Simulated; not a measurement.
## Zr2COF MXene monolayer: dipole of the cell against applied field, fitted and tested on a withheld row

System: Zr2COF MXene monolayer, 1 F, 2 Zr, 1 C and 1 O in the cell. Cell as run: a = 3.273, b = 3.273, c = 22.948 Å, angles 90.0, 90.0, 120.0°, 5 atoms. From the study “Zr2COF MXene monolayer in a perpendicular field”.

Method: plane-wave DFT, PBE-D3(BJ), built-in PAW; response to a field along the normal, atoms held. The program's warnings: vacuum below Fermi and xc potential rough in thin density. There is no gap over 0.03 eV, with or without the field. The first relaxation ran with spin and lost its moment, and the later runs have none; other magnetic states were not tried. Spin-orbit coupling is left out.

Computed values, one withheld:

| applied field (V/Å) | dipole of the cell (e·Å) |
| --- | --- |
| -0.25 | ? |
| -0.03 | -0.0895 |
| 0 | -0.0809 |
| 0.03 | -0.0724 |
| 0.15 | -0.0382 |
| 0.25 | -0.0096 |

**Question.** Fit the rows given and predict the dipole of the cell at applied field = -0.25 V/Å.

**Law.** In a weak field the induced dipole is proportional to the field, so the points should lie on a straight line whose intercept is the permanent dipole. In symbols, p = c0 + c1 F, with dipole of the cell in e·Å.

**Fit.** Least squares on 5 rows: the means are 0.08 for F and -0.05812 for the value; the sums about the means are Sxx = 0.0548 and Sxy = 0.015631. So c1 = Sxy/Sxx = 0.285237 and c0 = -0.05812 − c1 × 0.08 = -0.080939.

| applied field (V/Å) | computed | fit | computed − fit |
| --- | --- | --- | --- |
| -0.03 | -0.0895 | -0.08950 | 0.00000 |
| 0 | -0.0809 | -0.08094 | 0.00004 |
| 0.03 | -0.0724 | -0.07238 | -0.00002 |
| 0.15 | -0.0382 | -0.03815 | -0.00005 |
| 0.25 | -0.0096 | -0.00963 | 0.00003 |

The slope, 0.285 e Å²/V, is the response of the cell; times 14.40 eV Å it is a polarisability volume α of 4.11 Å³. Over the cell's area of 9.279 Å², 4πα/A = 5.56 Å, which in a slab model is d (1 − 1/ε).

**Prediction.** At applied field = -0.25 V/Å the law predicts -0.15225 e·Å. The computed value is -0.1522 e·Å, within one unit of its last digit of the prediction. The row lies beyond the fitted rows, so this is an extrapolation. The miss is of the size of the rounding of the printed values.

Wall times in the study that this comes from, which may hold more runs than are used here (PBE-D3(BJ), Zr2COF, 5 atoms, k-mesh 18×18×1, cutoff 420 eV), all on 4 threads of AMD EPYC 7R43 (Zen 3), shared host:

| run | runs | wall time |
| --- | --- | --- |
| SCF, bands and DOS | 2 | 21 to 23 s each |
| SCF and bands | 4 | 10 to 12 s each |

[Hosts, paths, dates, database ids (printed as entryN), source tags and the programs' standing remarks are cut or masked in the printed files.]

[Maps of the electrostatic potential energy from the program leave out the sawtooth potential of an applied field or a dipole correction, so their vacuum need not be flat; planar profiles and work functions include it.]
